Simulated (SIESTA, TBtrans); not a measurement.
## 3 layers of LiF(001) between ordered CoFe, Fe at both faces (100) leads (relaxed at zero bias, lead layers held): electron transport

A study of how the conductance of 3 layers of LiF(001) between ordered CoFe, Fe at both faces (100) leads (relaxed at zero bias, lead layers held) changes with the level of theory. The current runs along the third cell vector; the first and last atoms are layers of the leads.

Program: SIESTA 5.4.2 and TBtrans 5.4.2. Level of theory: PBE, numerical atomic orbitals (DZP), PseudoDojo norm-conserving files converted to PSML; other levels are named step by step, in the first sound run; inputs show where later runs differ. Results are calculated unless marked as measured.

This is a report of a sequence of runs, with most program output left out.

## Step 1: The starting structure

The cell holds 23 atoms: 8 Co, 9 Fe, 3 F and 3 Li. Cell: a = 2.857 Å, b = 2.857 Å, c = 31.456 Å, α = 90.0°, β = 90.0°, γ = 90.0°. Regions: left electrode layer, 6 atoms (3 Co and 3 Fe); scattering region, 11 atoms (2 Co, 3 Fe, 3 F and 3 Li); right electrode layer, 6 atoms (3 Co and 3 Fe). The structure's axis is c.

## Step 2: Relaxing the channel

Contact distances set the coupling to the leads, so they are relaxed before any transport step; the lead layers are held so that they stay copies of the electrode cell.

RELAX.fdf

```
SystemLabel RELAX
NumberOfAtoms 23
NumberOfSpecies 4
%block ChemicalSpeciesLabel
  1 27 Co
  2 26 Fe
  3 9 F
  4 3 Li
%endblock ChemicalSpeciesLabel
LatticeConstant 1.0 Ang
%block LatticeVectors
  2.857000 0.000000 0.000000
  0.000000 2.857000 0.000000
  0.000000 0.000000 31.456000
%endblock LatticeVectors
AtomicCoordinatesFormat Ang
%block AtomicCoordinatesAndAtomicSpecies
  0.000000 0.000000 0.714250 1
  1.428500 1.428500 2.142750 2
  0.000000 0.000000 3.571250 1
  1.428500 1.428500 4.999750 2
  0.000000 0.000000 6.428250 1
  1.428500 1.428500 7.856750 2
  0.000000 0.000000 9.285250 1
  1.428500 1.428500 10.713750 2
  1.428500 1.428500 12.963750 3
  0.000000 0.000000 12.963750 4
  0.000000 0.000000 15.013750 3
  1.428500 1.428500 15.013750 4
  1.428500 1.428500 17.063750 3
  0.000000 0.000000 17.063750 4
  1.428500 1.428500 19.313750 2
  0.000000 0.000000 20.742250 1
  1.428500 1.428500 22.170750 2
  0.000000 0.000000 23.599250 1
  1.428500 1.428500 25.027750 2
  0.000000 0.000000 26.456250 1
  1.428500 1.428500 27.884750 2
  0.000000 0.000000 29.313250 1
  1.428500 1.428500 30.741750 2
%endblock AtomicCoordinatesAndAtomicSpecies
%block DM.InitSpin
  1 1.80
  2 2.60
  3 1.80
  4 2.60
  5 1.80
  6 2.60
  7 1.80
  8 2.60
  15 2.60
  16 1.80
  17 2.60
  18 1.80
  19 2.60
  20 1.80
  21 2.60
  22 1.80
  23 2.60
%endblock DM.InitSpin
XC.Functional GGA
XC.Authors PBE
PAO.BasisSize DZP
PAO.EnergyShift 0.01 Ry
PAO.SplitNorm 0.15
Mesh.Cutoff 200 Ry
ElectronicTemperature 1200 K
Spin polarized
MaxSCFIterations 100
SCF.MustConverge false
SCF.DM.Tolerance 0.001
SCF.H.Tolerance 0.01 eV
SCF.Mixer.Method Pulay
SCF.Mixer.Weight 0.1
SCF.Mixer.History 8
WriteMullikenPop 1
PAO.Polarization.NonPerturbative true
%block kgrid.MonkhorstPack
  4 0 0 0.0
  0 4 0 0.0
  0 0 1 0.0
%endblock kgrid.MonkhorstPack
Diag.ParallelOverK true
MD.TypeOfRun Broyden
MD.Steps 14
MD.MaxForceTol 0.1 eV/Ang
MD.MaxDispl 0.15 Ang
Geometry.Must.Converge false
WriteForces true
WriteMDXmol true
%block Geometry.Constraints
  atom [1 -- 6]
  atom [18 -- 23]
%endblock Geometry.Constraints
```

Command:

```
$ OMP_NUM_THREADS=1 mpirun -n 4 siesta RELAX.fdf > relax.out
```

Run time: 4 min. Hardware: 4 MPI ranks of Arm Neoverse V2, shared host; peak memory 1.1 GiB.

Step by step:

```tsv
step	energy less that of the first step (eV)
1	0.0000
2	-0.0273
3	-0.0630
4	-0.0642
```

The atoms that moved most (Å):

```tsv
atom	dx	dy	dz	length
Fe8	0.000	0.000	-0.076	0.076
Fe15	0.000	0.000	0.072	0.072
F13	0.000	0.000	-0.019	0.019
Fe17	0.000	0.000	0.018	0.018
Li14	0.000	0.000	0.018	0.018
Li10	0.000	0.000	-0.017	0.017
F9	0.000	0.000	0.015	0.015
Co7	0.000	0.000	0.011	0.011
```

Final coordinates:

```xyz
23
Lattice="2.8570 0.0000 0.0000 0.0000 2.8570 0.0000 0.0000 0.0000 31.4560" Properties=species:S:1:pos:R:3 pbc="T T T"
Co    0.0000    0.0000    0.7143
Fe    1.4285    1.4285    2.1428
Co    0.0000    0.0000    3.5713
Fe    1.4285    1.4285    4.9998
Co    0.0000    0.0000    6.4283
Fe    1.4285    1.4285    7.8568
Co    0.0000    0.0000    9.2958
Fe    1.4285    1.4285   10.6381
F     1.4285    1.4285   12.9792
Li    0.0000    0.0000   12.9467
F     0.0000    0.0000   15.0139
Li    1.4285    1.4285   15.0134
F     1.4285    1.4285   17.0450
Li    0.0000    0.0000   17.0813
Fe    1.4285    1.4285   19.3860
Co    0.0000    0.0000   20.7351
Fe    1.4285    1.4285   22.1890
Co    0.0000    0.0000   23.5993
Fe    1.4285    1.4285   25.0278
Co    0.0000    0.0000   26.4563
Fe    1.4285    1.4285   27.8848
Co    0.0000    0.0000   29.3133
Fe    1.4285    1.4285   30.7418
```

Numbers from this step:

| Item | Value |
| --- | --- |
| free energy | -66601.2651 eV |
| Fermi energy | -4.484 eV |
| orbitals | 380 |
| largest force component on a free atom | 0.09073 eV/Å |
| geometry steps | 5 |

Mulliken moment by atom:

```tsv
atom	Mulliken moment (μB)
Co1	1.78
Fe2	2.98
Co3	1.78
Fe4	2.99
Co5	1.78
Fe6	2.98
Co7	1.77
Fe8	3.15
F9	0.02
Li10	-0.03
F11	0.00
Li12	0.01
F13	0.02
Li14	-0.03
Fe15	3.15
Co16	1.76
Fe17	2.98
Co18	1.78
Fe19	2.99
Co20	1.78
Fe21	2.98
Co22	1.78
Fe23	2.97
```

The path lists 4 of the run's 5 geometries; the energy of the last one is missing from the table. From the first geometry to the last the energy changes by -0.0704 eV.

## Step 3: The electrode

This step: PBE, numerical atomic orbitals (DZP), PseudoDojo norm-conserving files converted to PSML; periodic bulk run (SIESTA 5.4.2).

System of this step: principal layer of the lead. The cell holds 6 atoms: 3 Co and 3 Fe. Its edges and angles: a = 2.857 Å, b = 2.857 Å, c = 8.571 Å, α = 90.0°, β = 90.0°, γ = 90.0°. The structure's axis is c.

The half-infinite leads enter through self-energies, which come from the Hamiltonian of one bulk principal layer. This run also gives the lead's Fermi level, to which the junction is matched.

ELEC.fdf

```
SystemLabel ELEC
NumberOfAtoms 6
NumberOfSpecies 4
%block ChemicalSpeciesLabel
  1 27 Co
  2 26 Fe
  3 9 F
  4 3 Li
%endblock ChemicalSpeciesLabel
LatticeConstant 1.0 Ang
%block LatticeVectors
  2.857000 0.000000 0.000000
  0.000000 2.857000 0.000000
  0.000000 0.000000 8.571000
%endblock LatticeVectors
AtomicCoordinatesFormat Ang
%block AtomicCoordinatesAndAtomicSpecies
  0.000000 0.000000 0.714250 1
  1.428500 1.428500 2.142750 2
  0.000000 0.000000 3.571250 1
  1.428500 1.428500 4.999750 2
  0.000000 0.000000 6.428250 1
  1.428500 1.428500 7.856750 2
%endblock AtomicCoordinatesAndAtomicSpecies
%block DM.InitSpin
  1 1.80
  2 2.60
  3 1.80
  4 2.60
  5 1.80
  6 2.60
%endblock DM.InitSpin
XC.Functional GGA
XC.Authors PBE
PAO.BasisSize DZP
PAO.EnergyShift 0.01 Ry
PAO.SplitNorm 0.15
Mesh.Cutoff 300 Ry
ElectronicTemperature 300 K
Spin polarized
MaxSCFIterations 200
SCF.MustConverge true
SCF.DM.Tolerance 0.0001
SCF.H.Tolerance 0.001 eV
SCF.Mixer.Method Pulay
SCF.Mixer.Weight 0.05
SCF.Mixer.History 10
WriteMullikenPop 1
PAO.Polarization.NonPerturbative true
%block kgrid.MonkhorstPack
  10 0 0 0.0
  0 10 0 0.0
  0 0 12 0.0
%endblock kgrid.MonkhorstPack
Diag.ParallelOverK true
TS.HS.Save true
TS.DE.Save true
```

Command:

```
$ OMP_NUM_THREADS=1 mpirun -n 4 siesta ELEC.fdf > periodic.lead.out
```

The job ended after 56 s (4 MPI ranks; peak memory 0.82 GiB).

Numbers from this step:

| Quantity | Value |
| --- | --- |
| free energy | -22719.1618 eV |
| Fermi energy | -3.780 eV |
| orbitals | 114 |
| largest coupling past the next principal layer | 0 eV |

Mulliken moment by atom:

```tsv
atom	Mulliken moment (μB)
Co1	1.74
Fe2	2.92
Co3	1.74
Fe4	2.92
Co5	1.74
Fe6	2.92
```

SIESTA lists orbital radii in bohr. The longest on the lead's atoms, 6.58 bohr, is 3.48 Å, so two such orbitals overlap up to 6.96 Å; the nearest atoms of layers two apart are 10.20 Å apart. The projectors of the pseudopotentials let the Hamiltonian reach a little farther than the overlap.

A principal layer may touch only the next one. The stored Hamiltonian has no element past the next layer.

## Step 4: The junction at zero bias, case PBE, DZP, periodic

This step: PBE, numerical atomic orbitals (DZP), PseudoDojo norm-conserving files converted to PSML; periodic run of the junction (SIESTA 5.4.2).

System of this step: 3 layers of LiF(001) between ordered CoFe, Fe at both faces (100) leads as built, then relaxed. The cell holds 23 atoms: 8 Co, 9 Fe, 3 F and 3 Li. Cell: a = 2.857 Å, b = 2.857 Å, c = 31.456 Å, α = 90.0°, β = 90.0°, γ = 90.0°. Regions: left electrode layer, 6 atoms (3 Co and 3 Fe); scattering region, 11 atoms (2 Co, 3 Fe, 3 F and 3 Li); right electrode layer, 6 atoms (3 Co and 3 Fe). The structure's axis is c.

The junction runs as a periodic cell, and its Hamiltonian is saved for the transmission.

DEV.fdf

```
SystemLabel DEV
NumberOfAtoms 23
NumberOfSpecies 4
%block ChemicalSpeciesLabel
  1 27 Co
  2 26 Fe
  3 9 F
  4 3 Li
%endblock ChemicalSpeciesLabel
LatticeConstant 1.0 Ang
%block LatticeVectors
  2.857000 0.000000 0.000000
  0.000000 2.857000 0.000000
  0.000000 0.000000 31.456000
%endblock LatticeVectors
AtomicCoordinatesFormat Ang
%block AtomicCoordinatesAndAtomicSpecies
  0.000000 0.000000 0.714250 1
  1.428500 1.428500 2.142750 2
  0.000000 0.000000 3.571250 1
  1.428500 1.428500 4.999750 2
  0.000000 0.000000 6.428250 1
  1.428500 1.428500 7.856750 2
  0.000000 -0.000000 9.295826 1
  1.428500 1.428500 10.638065 2
  1.428500 1.428500 12.979181 3
  0.000000 0.000000 12.946721 4
  0.000000 -0.000000 15.013864 3
  1.428500 1.428500 15.013384 4
  1.428500 1.428500 17.045002 3
  0.000000 -0.000000 17.081336 4
  1.428500 1.428500 19.386003 2
  -0.000000 -0.000000 20.735069 1
  1.428500 1.428500 22.189020 2
  0.000000 0.000000 23.599250 1
  1.428500 1.428500 25.027750 2
  0.000000 0.000000 26.456250 1
  1.428500 1.428500 27.884750 2
  0.000000 0.000000 29.313250 1
  1.428500 1.428500 30.741750 2
%endblock AtomicCoordinatesAndAtomicSpecies
%block DM.InitSpin
  1 1.80
  2 2.60
  3 1.80
  4 2.60
  5 1.80
  6 2.60
  7 1.80
  8 2.60
  15 2.60
  16 1.80
  17 2.60
  18 1.80
  19 2.60
  20 1.80
  21 2.60
  22 1.80
  23 2.60
%endblock DM.InitSpin
XC.Functional GGA
XC.Authors PBE
PAO.BasisSize DZP
PAO.EnergyShift 0.01 Ry
PAO.SplitNorm 0.15
Mesh.Cutoff 300 Ry
ElectronicTemperature 300 K
Spin polarized
MaxSCFIterations 200
SCF.MustConverge true
SCF.DM.Tolerance 0.0001
SCF.H.Tolerance 0.001 eV
SCF.Mixer.Method Pulay
SCF.Mixer.Weight 0.05
SCF.Mixer.History 10
WriteMullikenPop 1
PAO.Polarization.NonPerturbative true
%block kgrid.MonkhorstPack
  10 0 0 0.0
  0 10 0 0.0
  0 0 2 0.0
%endblock kgrid.MonkhorstPack
%block TS.Elecs
  Left
  Right
%endblock TS.Elecs
%block TS.Elec.Left
  HS ELEC.TSHS
  DM-init bulk
  chemical-potential Left
  semi-inf-direction -A3
  electrode-position 1
  bulk true
  Eta 0.0001 eV
  Out-of-core true
  tbt.Out-of-core false
%endblock TS.Elec.Left
%block TS.Elec.Right
  HS ELEC.TSHS
  DM-init bulk
  chemical-potential Right
  semi-inf-direction +A3
  electrode-position end -1
  bulk true
  Eta 0.0001 eV
  Out-of-core true
  tbt.Out-of-core false
%endblock TS.Elec.Right
%block TS.ChemPots
  Left
  Right
%endblock TS.ChemPots
%block TS.ChemPot.Left
  mu V/2
  contour.eq
    begin
      C-Left
      T-Left
    end
%endblock TS.ChemPot.Left
%block TS.Contour.C-Left
  part circle
  from -120.0 eV + V/2 to -10 kT + V/2
  points 40
  method g-legendre
%endblock TS.Contour.C-Left
%block TS.Contour.T-Left
  part tail
  from prev to inf
  points 10
  method g-fermi
%endblock TS.Contour.T-Left
%block TS.ChemPot.Right
  mu -V/2
  contour.eq
    begin
      C-Right
      T-Right
    end
%endblock TS.ChemPot.Right
%block TS.Contour.C-Right
  part circle
  from -120.0 eV - V/2 to -10 kT - V/2
  points 40
  method g-legendre
%endblock TS.Contour.C-Right
%block TS.Contour.T-Right
  part tail
  from prev to inf
  points 10
  method g-fermi
%endblock TS.Contour.T-Right
TS.Elecs.Neglect.Principal true
TS.Contours.Eq.Pole 2.5 eV
%block TS.Contours.nEq
  neq
%endblock TS.Contours.nEq
%block TS.Contour.nEq.neq
  part line
  from -|V|/2 - 5 kT to |V|/2 + 5 kT
  delta 0.02 eV
  method mid-rule
%endblock TS.Contour.nEq.neq
Diag.ParallelOverK true
SaveElectrostaticPotential true
DM.UseSaveDM true
SolutionMethod diagon
TS.HS.Save true
```

Command:

```
$ OMP_NUM_THREADS=1 mpirun -n 4 siesta DEV.fdf > periodic.scf0.out
```

Run time: 8 min. Hardware: 4 MPI ranks; peak memory 1.2 GiB.

This step gave:

* free energy: -66601.4308 eV
* Fermi energy: -4.346 eV
* orbitals: 380

Mulliken moment by atom:

```tsv
atom	Mulliken moment (μB)
Co1	1.74
Fe2	2.92
Co3	1.73
Fe4	2.92
Co5	1.73
Fe6	2.91
Co7	1.71
Fe8	3.09
F9	0.02
Li10	-0.03
F11	0.00
Li12	0.01
F13	0.02
Li14	-0.03
Fe15	3.10
Co16	1.71
Fe17	2.91
Co18	1.73
Fe19	2.92
Co20	1.73
Fe21	2.92
Co22	1.74
Fe23	2.92
```

This run is periodic; the leads' self-energies come in only at the next step.

## Step 5: Transmission at zero bias, case PBE, DZP, periodic

This step: PBE, numerical atomic orbitals (DZP), PseudoDojo norm-conserving files converted to PSML; Hamiltonian of the periodic cell between leads' self-energies (TBtrans 5.4.2).

T(E) comes from the Green function of the saved Hamiltonian with both leads attached, energy by energy.

TBT.fdf

```
TS.Voltage 0 eV
TBT.HS DEV.TSHS
%block TBT.k
  18 0 0 0.0
  0 18 0 0.0
  0 0 1 0.0
%endblock TBT.k
%block TBT.Contour.line
  from -1.02 eV to 1.02 eV
  delta 0.04 eV
  method mid-rule
%endblock TBT.Contour.line
TBT.T.Bulk true
TBT.DOS.Gf true
TBT.T.Eig 0
TBT.Elecs.Eta 0.0001 eV
%include DEV.fdf
```

Command:

```
$ OMP_NUM_THREADS=1 mpirun -n 4 tbtrans TBT.fdf > periodic.tbt0.out
```

Run time: 8.4 min. Hardware: 4 MPI ranks; peak memory 0.29 GiB.

This step gave:

```yaml
transmission_of_spin_up: 1.67e-4
transmission_of_spin_down: 1.46e-4
open_channels_spin_up: 1.157
open_channels_spin_down: 0.7736
conductance: 5.04e-4 G₀
conductance_per_area: 4.78e11 S/m²
```

Each spin. The transmission by energy, zero at the Fermi level:

```tsv
energy (eV)	up	down
-1.000	7.4e-5	1.3e-4
-0.960	7.7e-5	1.5e-4
-0.880	9.1e-5	2.0e-4
-0.840	1.2e-4	1.8e-4
-0.800	1.3e-4	2.1e-4
-0.720	1.4e-4	3.5e-4
-0.680	1.4e-4	4.9e-4
-0.640	1.3e-4	0.00216
-0.560	1.3e-4	6.9e-4
-0.520	1.3e-4	8.7e-4
-0.440	1.3e-4	9.3e-5
-0.400	1.3e-4	4.8e-5
-0.360	1.2e-4	1.2e-5
-0.280	1.3e-4	9.3e-6
-0.240	1.2e-4	1.5e-5
-0.200	1.2e-4	3.0e-5
-0.120	1.5e-4	4.8e-4
-0.080	1.5e-4	6.7e-4
-0.040	1.5e-4	0.00249
0.000	1.7e-4	1.5e-4
0.040	1.9e-4	1.2e-4
0.080	0.00658	1.8e-4
0.120	1.4e-4	5.9e-4
0.200	1.4e-4	3.6e-4
0.240	1.5e-4	3.9e-4
0.280	1.5e-4	3.6e-4
0.360	1.7e-4	2.8e-4
0.400	1.7e-4	3.9e-4
0.440	1.8e-4	3.2e-4
0.520	1.6e-4	4.1e-4
0.560	1.6e-4	5.4e-4
0.640	1.9e-4	3.9e-4
0.680	1.6e-4	6.1e-4
0.720	1.6e-4	6.5e-4
0.800	1.8e-4	0.00282
0.840	1.5e-4	0.00255
0.880	1.5e-4	0.00273
0.920	0.00364	0.00238
0.960	1.6e-4	0.00282
1.000	1.7e-4	0.00327
```

At the mean Fermi level; k in fractions of b1, b2. Transmission by k, spin up, the first 40 of 164 rows:

```tsv
k1	k2	weight	t
-0.4444	0	0.006173	4.82e-4
-0.3889	0	0.006173	2.41e-4
-0.3333	0	0.006173	4.93e-4
-0.2778	0	0.006173	3.73e-4
-0.2222	0	0.006173	6.91e-5
-0.1667	0	0.006173	4.24e-5
-0.1111	0	0.006173	4.33e-4
-0.05556	0	0.006173	1.00e-3
0	0	0.003086	0.001275
0.5	0	0.003086	2.55e-12
-0.4444	0.05556	0.006173	2.70e-4
-0.3889	0.05556	0.006173	3.79e-4
-0.3333	0.05556	0.006173	4.79e-4
-0.2778	0.05556	0.006173	3.53e-4
-0.2222	0.05556	0.006173	7.72e-5
-0.1667	0.05556	0.006173	2.40e-5
-0.1111	0.05556	0.006173	3.25e-4
-0.05556	0.05556	0.006173	7.77e-4
0	0.05556	0.006173	1.00e-3
0.05556	0.05556	0.006173	7.77e-4
0.1111	0.05556	0.006173	3.25e-4
0.1667	0.05556	0.006173	2.40e-5
0.2222	0.05556	0.006173	7.72e-5
0.2778	0.05556	0.006173	3.53e-4
0.3333	0.05556	0.006173	4.79e-4
0.3889	0.05556	0.006173	3.79e-4
0.4444	0.05556	0.006173	2.70e-4
0.5	0.05556	0.006173	0.002918
-0.4444	0.1111	0.006173	8.97e-5
-0.3889	0.1111	0.006173	7.67e-5
-0.3333	0.1111	0.006173	1.83e-4
-0.2778	0.1111	0.006173	4.19e-5
-0.2222	0.1111	0.006173	1.07e-4
-0.1667	0.1111	0.006173	2.34e-7
-0.1111	0.1111	0.006173	1.13e-4
-0.05556	0.1111	0.006173	3.25e-4
0	0.1111	0.006173	4.33e-4
0.05556	0.1111	0.006173	3.25e-4
0.1111	0.1111	0.006173	1.13e-4
0.1667	0.1111	0.006173	2.34e-7
```

Mulliken DOS an atom, spin up over height of the atomic layer and energy from the Fermi level.

Ten even steps from '0' (0.001 states/eV) to '9' (0.287 states/eV), each cell a mean:
```
55000656
55001867
55000545
45000544
45000544
45000544
55000545
55000544
55000544
56000545
89100656
55000545
55000545
44000444
44000444
44000444
44000444
54000445
54000455
54000455
64000466
96000699
```
Columns: height of the atomic layer (Å) from 9.30 to 22.2 (not evenly spaced); rows upwards: energy from the Fermi level (eV) from -1 to 1.

At the mean Fermi level; k in fractions of b1, b2. Transmission by k, spin down, the first 40 of 164 rows:

```tsv
k1	k2	weight	t
-0.4444	0	0.006173	7.21e-4
-0.3889	0	0.006173	2.91e-4
-0.3333	0	0.006173	1.05e-5
-0.2778	0	0.006173	2.49e-11
-0.2222	0	0.006173	1.57e-10
-0.1667	0	0.006173	7.91e-4
-0.1111	0	0.006173	9.36e-5
-0.05556	0	0.006173	5.93e-7
0	0	0.003086	2.81e-7
0.5	0	0.003086	7.31e-4
-0.4444	0.05556	0.006173	7.66e-4
-0.3889	0.05556	0.006173	3.09e-4
-0.3333	0.05556	0.006173	1.07e-5
-0.2778	0.05556	0.006173	9.77e-12
-0.2222	0.05556	0.006173	4.56e-11
-0.1667	0.05556	0.006173	9.27e-4
-0.1111	0.05556	0.006173	5.20e-5
-0.05556	0.05556	0.006173	1.80e-7
0	0.05556	0.006173	5.93e-7
0.05556	0.05556	0.006173	1.80e-7
0.1111	0.05556	0.006173	5.20e-5
0.1667	0.05556	0.006173	9.27e-4
0.2222	0.05556	0.006173	4.56e-11
0.2778	0.05556	0.006173	9.77e-12
0.3333	0.05556	0.006173	1.07e-5
0.3889	0.05556	0.006173	3.09e-4
0.4444	0.05556	0.006173	7.66e-4
0.5	0.05556	0.006173	0.001225
-0.4444	0.1111	0.006173	3.68e-5
-0.3889	0.1111	0.006173	2.96e-4
-0.3333	0.1111	0.006173	5.76e-5
-0.2778	0.1111	0.006173	1.22e-11
-0.2222	0.1111	0.006173	2.53e-11
-0.1667	0.1111	0.006173	2.25e-5
-0.1111	0.1111	0.006173	5.93e-8
-0.05556	0.1111	0.006173	5.20e-5
0	0.1111	0.006173	9.36e-5
0.05556	0.1111	0.006173	5.20e-5
0.1111	0.1111	0.006173	5.93e-8
0.1667	0.1111	0.006173	2.25e-5
```

Mulliken DOS an atom, spin down over height of the atomic layer and energy from the Fermi level.

log10 of the mean of each cell in states/eV. Values, 12 rows by 8 columns:
```
 0.1  0.1 -1.7 -2.3 -1.6  0.2  0.1  0.2
 0.2  0.1 -1.6 -2.3 -1.6  0.1  0.2  0.2
 0.4  0.2 -1.5 -2.4 -1.5  0.2  0.4  0.3
 0.1  0.1 -1.7 -2.7 -1.7  0.0  0.1  0.3
-0.2  0.0 -1.8 -3.0 -1.7  0.0 -0.2  0.1
-0.5 -0.1 -1.8 -3.6 -1.6  0.0 -0.5 -0.1
-0.9 -0.2 -1.9 -4.2 -1.9 -0.2 -0.9 -0.5
-1.5 -0.8 -2.8 -4.9 -2.8 -0.8 -1.5 -1.1
-1.8 -1.1 -2.9 -5.0 -2.0 -0.5 -1.5 -1.0
-1.4 -1.0 -2.1 -4.0 -2.1 -1.0 -1.4 -1.2
-0.7 -0.9 -2.2 -4.1 -2.3 -0.9 -0.7 -1.0
-0.3 -0.7 -2.0 -3.4 -2.2 -0.7 -0.3 -1.0
```
Columns: height of the atomic layer (Å) from 9.30 to 22.2 (not evenly spaced); rows upwards: energy from the Fermi level (eV) from -1 to 1.

Each spin. Table of open channels of the lead by energy, zero at the Fermi level:

```tsv
energy (eV)	up	down
-1.000	1.20	0.986
-0.960	1.09	0.937
-0.880	0.947	0.838
-0.840	0.904	0.838
-0.800	0.928	0.875
-0.720	0.941	0.567
-0.680	0.941	0.320
-0.640	0.966	0.283
-0.560	0.978	0.185
-0.520	0.978	0.173
-0.440	1.00	0.160
-0.400	1.03	0.222
-0.360	1.07	0.213
-0.280	1.11	0.213
-0.240	1.11	0.299
-0.200	1.07	0.336
-0.120	1.14	0.447
-0.080	1.16	0.570
-0.040	1.13	0.595
0.000	1.16	0.774
0.040	1.16	0.866
0.080	1.16	1.09
0.120	1.17	1.34
0.200	1.14	1.83
0.240	1.19	2.01
0.280	1.19	2.08
0.360	1.19	2.34
0.400	1.24	2.44
0.440	1.24	2.45
0.520	1.22	2.43
0.560	1.19	2.46
0.640	1.24	2.31
0.680	1.23	2.22
0.720	1.23	2.22
0.800	1.23	2.32
0.840	1.23	2.06
0.880	1.21	2.00
0.960	1.23	1.73
1.000	1.23	1.66
```

Each spin; device region. Table of density of states by energy, zero at the Fermi level; read off at these points; values in states/eV:

```tsv
energy (eV)	up	down
-1.000	1.35	1.64
-0.960	1.17	1.64
-0.880	0.881	1.33
-0.840	0.763	1.10
-0.800	0.759	0.973
-0.720	0.773	0.520
-0.680	0.785	0.424
-0.640	0.771	0.568
-0.560	0.763	0.294
-0.520	0.755	0.272
-0.440	0.752	0.217
-0.400	0.758	0.274
-0.360	0.737	1.77
-0.280	0.739	0.322
-0.240	0.747	0.440
-0.200	0.749	0.617
-0.120	0.805	1.74
-0.080	0.817	1.78
-0.040	0.816	2.88
0.000	0.838	2.52
0.040	0.845	1.72
0.080	1.84	2.46
0.120	0.800	5.51
0.200	0.790	4.08
0.240	0.807	4.76
0.280	0.806	5.54
0.360	0.819	5.78
0.400	0.831	6.03
0.440	0.844	7.44
0.520	0.785	8.07
0.560	0.787	10.7
0.640	0.835	6.88
0.680	0.760	6.90
0.720	0.774	7.05
0.800	0.804	8.71
0.840	0.761	7.43
0.880	0.764	8.16
0.920	1.85	7.19
0.960	0.793	5.94
1.000	0.796	8.16
```

The conductance is 5.0e-4 G0. That is a thermal mean; T at the Fermi level itself gives 1.6e-4 G0, and T(E) is not smooth near it. By hand: With G0 = 2e²/h = 77.48 µS, G = 5.0e-4 × 77.48 µS = 0.0390 µS, a resistance of 25.6 MΩ a cell. Per area that is a resistance of 2.09 Ω µm². The largest transmission for spin up lies at k = (0.50, 0.06), 0.0029. The largest transmission for spin down lies at k = (0.50, 0.06), 0.0012.

(Continued in part 2 of 2.)

[Logs are printed without paths, hosts, clocks, repeated set-up lines and the standing remarks that a program may print on its own settings, such as how far it seeks lower states.]

[Hosts, paths, dates, database ids (printed as entryN), source tags and the programs' standing remarks are cut or masked in the printed files.]
